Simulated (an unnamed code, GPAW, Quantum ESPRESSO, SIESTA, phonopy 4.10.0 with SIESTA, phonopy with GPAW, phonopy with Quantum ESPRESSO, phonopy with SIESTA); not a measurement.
# TlBiS3 (Pm-3m): modes at Γ in several programs, part 2 of 2

Is this structure of TlBiS3 (Pm-3m) stable at the zone centre, and do the programs agree?

Quantum ESPRESSO 7.5; DFT LDA, scalar-relativistic, plane waves, JTH PAW pseudopotentials (first level; the others are named where they enter).

So far, highest optical zone-centre mode (no LO-TO term) (cm⁻¹): step 5 (force constants by phonopy, Quantum ESPRESSO LDA (own cell)) 261; step 7 (force constants by phonopy, GPAW LDA) 258; step 11 (from forces to phonons, SIESTA LDA SZP (own cell)) 249.

The structure was built from a prototype and need not be the compound's stable phase.

## 12. The two compared: Quantum ESPRESSO LDA JTH PAW 40 (own cell) and SIESTA LDA SZP (own cell)

The SIESTA run has an energy shift of 0.002 Ry.

Worked out from the results:

| Item | Value |
| --- | --- |
| root-mean-square difference | 14.5 cm⁻¹ |
| largest difference | 21.12 cm⁻¹ |

Optical modes, paired by symmetry label. Frequencies side by side, by row:

| q (reciprocal lattice) | mode | Quantum ESPRESSO LDA JTH PAW 40 (own cell) (cm⁻¹) | SIESTA LDA SZP (own cell) (cm⁻¹) |
| --- | --- | --- | --- |
| 0 0 0 | 1 | -110.7 | -125.8 |
| 0 0 0 | 2 | -110.7 | -125.8 |
| 0 0 0 | 3 | -110.7 | -125.8 |
| 0 0 0 | 4 | -97.7 | -118.8 |
| 0 0 0 | 5 | -97.7 | -118.8 |
| 0 0 0 | 6 | -97.7 | -118.8 |
| 0 0 0 | 7 | -23.26 | -25.99 |
| 0 0 0 | 8 | -23.26 | -25.99 |
| 0 0 0 | 9 | -23.26 | -25.99 |
| 0 0 0 | 13 | 261.4 | 248.7 |
| 0 0 0 | 14 | 261.4 | 248.7 |
| 0 0 0 | 15 | 261.4 | 248.7 |

The largest difference on the solved modes is 21.1 cm⁻¹, 8.1 % of the first level's highest frequency, on a mode that goes from 98i to 119i cm⁻¹.

## 13. Displaced cells, SIESTA LDA TZP

Strictly confined atomic orbitals (TZP) keep the basis small; forces then carry an error of the basis and a ripple from the real-space grid.

This step: DFT LDA, numerical atomic orbitals (TZP), PseudoDojo norm-conserving pseudopotentials converted to PSML (SIESTA 5.4.2).

forces.py reads:

```python
import os
import numpy as np
from ase.io import read, write
from ase.units import Rydberg
from ase.calculators.siesta import Siesta
from ase.calculators.siesta.parameters import Species
from glob import glob

def calculator(label):
    return Siesta(label='siesta', directory=label, command='mpirun -n 4 siesta < PREFIX.fdf > PREFIX.out', xc='PW92', basis_set='TZP',
                  energy_shift=0.005 * Rydberg, mesh_cutoff=800 * Rydberg, spin='non-polarized', pseudo_path=os.path.abspath('pseudo'), symlink_pseudos=True,
                  species=[Species(symbol=e, basis_set='TZP', pseudopotential=e + '.psml') for e in ['Tl', 'Bi', 'S']],
                  fdf_arguments={'kgrid.MonkhorstPack': ['8 0 0 0.0', '0 8 0 0.0', '0 0 8 0.0'], 'SCF.DM.Tolerance': 1e-6, 'MaxSCFIterations': 200, 'SCF.MustConverge': True,
                                 'ElectronicTemperature': '0.1 eV', 'SCF.Mixer.Weight': 0.2, 'SCF.Mixer.History': 8, 'Diag.ParallelOverK': True,
                                 'Grid.CellSampling': ['0.5 0.5 0.0', '0.5 0.0 0.5', '0.0 0.5 0.5']})

forces = []
for name in sorted(glob('POSCAR-*')):
    atoms = read(name, format='vasp')
    atoms.calc = calculator(name.replace('POSCAR', 'disp'))
    forces.append(atoms.get_forces())
    print(name, 'energy', round(atoms.get_potential_energy(), 6), 'eV  largest force', round(float(abs(forces[-1]).max()), 5), 'eV/A', flush=True)
np.save('forces.npy', np.array(forces))
```

POSCAR reads:

```
Tl Bi S 
 1.0000000000000000
     5.1278784000000011    0.0000000000000000    0.0000000000000000
     0.0000000000000000    5.1278784000000011    0.0000000000000000
     0.0000000000000000    0.0000000000000000    5.1278784000000011
 Tl  Bi  S  
   1   1   3
Direct
  0.0000000000000000  0.0000000000000000  0.0000000000000000
  0.5000000000000000  0.5000000000000000  0.5000000000000000
  0.5000000000000000  0.5000000000000000  0.0000000000000000
  0.5000000000000000  0.0000000000000000  0.5000000000000000
  0.0000000000000000  0.5000000000000000  0.5000000000000000
```

displace.py reads:

```python
import phonopy
from phonopy.interface.calculator import read_crystal_structure, write_supercells_with_displacements

cell, info = read_crystal_structure('POSCAR', interface_mode='vasp')
ph = phonopy.Phonopy(cell, supercell_matrix=[1, 1, 1], primitive_matrix='P')
ph.generate_displacements(distance=0.03)
write_supercells_with_displacements('vasp', ph.supercell, ph.supercells_with_displacements)
ph.save('phonopy_disp.yaml')
print(len(ph.supercells_with_displacements), 'displaced supercells of', len(ph.supercell), 'atoms')
```

Started as:

```bash
$ python displace.py
$ python forces.py
```

Numbers from this step:

```
net force left over, by displaced cell : 1.00e-5, 8.00e-5, 1.40e-4 eV/Å
```

The largest force components lie between 0.016 and 0.25 eV/Å.

## 14. From forces to phonons, SIESTA LDA TZP

phonons.py reads:

```python
import numpy as np
import phonopy

ph = phonopy.load('phonopy_disp.yaml', produce_fc=False, is_nac=False)
f = np.load('forces.npy')
ph.forces = f - f.mean(axis=1, keepdims=True)
ph.produce_force_constants()
ph.symmetrize_force_constants()
ph.run_qpoints([[0, 0, 0]])
print('THz', np.round(ph.qpoints.frequencies[0], 3))
ph.set_irreps([0, 0, 0], degeneracy_tolerance=0.05)
ph.show_irreps()
```

Started as:

```bash
$ python phonons.py
```

Numbers from this step:

- highest optical zone-centre mode (no LO-TO term): 291.1 cm⁻¹
- lowest optical zone-centre mode: -124.0 cm⁻¹

No LO-TO term; unit eigenvectors of the mass-weighted matrix. The modes at Γ (shares of kinetic energy by element, %) (negative means imaginary):

| mode | frequency (cm⁻¹) | symmetry | Tl % | Bi % | S % |
| --- | --- | --- | --- | --- | --- |
| 1 | -124.0 | T1u | 2 | 13 | 86 |
| 2 | -124.0 | T1u | 2 | 13 | 86 |
| 3 | -124.0 | T1u | 2 | 13 | 86 |
| 4 | -114.6 | T2u | 0 | 0 | 100 |
| 5 | -114.6 | T2u | 0 | 0 | 100 |
| 6 | -114.6 | T2u | 0 | 0 | 100 |
| 7 | -28.2 | T1u | 58 | 35 | 7 |
| 8 | -28.2 | T1u | 58 | 35 | 7 |
| 9 | -28.2 | T1u | 58 | 35 | 7 |
| 10 | 0.0 | T1u | 40 | 41 | 19 |
| 11 | 0.0 | T1u | 40 | 41 | 19 |
| 12 | 0.0 | T1u | 40 | 41 | 19 |
| 13 | 291.1 | T1u | 0 | 11 | 89 |
| 14 | 291.1 | T1u | 0 | 11 | 89 |
| 15 | 291.1 | T1u | 0 | 11 | 89 |

The highest optical mode goes from 261 cm⁻¹ in the first level to 291 cm⁻¹ in the same cell.

## 15. The two compared: Quantum ESPRESSO LDA JTH PAW 40 (own cell) and SIESTA LDA TZP

The SIESTA run has an energy shift of 0.005 Ry.

Worked out from the results:

| Quantity | Value |
| --- | --- |
| root-mean-square difference | 18.51 cm⁻¹ |
| largest difference | 29.77 cm⁻¹ |

Optical modes, paired by symmetry label. Frequencies side by side, by row:

| q (reciprocal lattice) | mode | Quantum ESPRESSO LDA JTH PAW 40 (own cell) (cm⁻¹) | SIESTA LDA TZP (cm⁻¹) |
| --- | --- | --- | --- |
| 0 0 0 | 1 | -110.7 | -124 |
| 0 0 0 | 2 | -110.7 | -124 |
| 0 0 0 | 3 | -110.7 | -124 |
| 0 0 0 | 4 | -97.7 | -114.6 |
| 0 0 0 | 5 | -97.7 | -114.6 |
| 0 0 0 | 6 | -97.7 | -114.6 |
| 0 0 0 | 7 | -23.26 | -28.24 |
| 0 0 0 | 8 | -23.26 | -28.24 |
| 0 0 0 | 9 | -23.26 | -28.24 |
| 0 0 0 | 13 | 261.4 | 291.1 |
| 0 0 0 | 14 | 261.4 | 291.1 |
| 0 0 0 | 15 | 261.4 | 291.1 |

The largest difference on the solved modes is 29.8 cm⁻¹, 11 % of the first level's highest frequency, on a mode that goes from 261 to 291 cm⁻¹.

## 16. The ladder

Results are set side by side.

Optical modes at the zone centre, no LO-TO term. Levels:

| level | volume (Å³/atom) | highest (cm⁻¹) | median (cm⁻¹) | lowest optical (cm⁻¹) | imaginary modes |
| --- | --- | --- | --- | --- | --- |
| Quantum ESPRESSO LDA JTH PAW 40 (own cell) | 26.97 | 261.4 | -60.5 | -110.7 | 9 |
| GPAW LDA 500 | 26.97 | 257.6 | -61 | -110.9 | 9 |
| SIESTA LDA SZP (own cell) | 29.25 | 248.7 | -72.4 | -125.8 | 9 |
| SIESTA LDA TZP | 26.97 | 291.1 | -71.4 | -124 | 9 |

The highest mode spans 248.7 to 291.1 cm⁻¹ over the rows.

## 17. Outcome

```yaml
space_group_after_relaxation: Pm-3m
highest_and_lowest_optical_mode_quantum_espresso_lda_jth_paw_40_own_cell: 261 and -111 cm⁻¹
highest_and_lowest_optical_mode_gpaw_lda_500: 258 and -111 cm⁻¹
highest_and_lowest_optical_mode_siesta_lda_szp_own_cell: 249 and -126 cm⁻¹
highest_and_lowest_optical_mode_siesta_lda_tzp: 291 and -124 cm⁻¹
highest_optical_zone_centre_mode_no_lo_to_term_first_level: 261.4 cm⁻¹
```

In words: With Quantum ESPRESSO LDA the optical modes of TlBiS3 at the zone centre run from 111i to 261 cm⁻¹, so the structure is a saddle point at this level. In the first level's cell, GPAW LDA 500 misses Quantum ESPRESSO LDA JTH PAW 40 by 0.75 %, and SIESTA LDA TZP, the farthest, misses it by 7.1 % of its highest frequency (root mean square). Each in its own relaxed cell, SIESTA LDA SZP misses Quantum ESPRESSO LDA JTH PAW 40 by 5.5 % of its highest frequency (root mean square). Of the further levels GPAW LDA 500 and SIESTA LDA SZP (own cell) stand closest, 5.2 % apart by the same measure. Imaginary modes count as negative numbers here; near zero a small change of the force constants moves a frequency far, so these shares overstate differences in soft modes and another measure could rank the levels otherwise. Every level has imaginary modes at the zone centre, so this structure is a saddle point. These are harmonic frequencies at zero temperature: anharmonic shifts and linewidths and thermal expansion are left out. Spin-orbit coupling is left out, which can matter for the heavy elements here. The functional closes or nearly closes the gap here, so the crystal was run with smearing as for a metal, whatever it is in nature. The unnamed code's run uses PAW files made for PBE under another functional. The structure is a hypothetical one, built on a prototype. The electrons are smeared by 0.1 eV in the forces, which acts like an electron temperature; in a metal or semimetal, modes can move by several per cent with it and with the k mesh.

[Host names and launcher messages were left out of these logs when they were recorded.]

[Logs are printed without paths, hosts, clocks, repeated set-up lines and the standing remarks that a program may print on its own settings, such as how far it seeks lower states.]

[Hosts, paths, dates, database ids (printed as entryN), source tags and the programs' standing remarks are cut or masked in the printed files.]
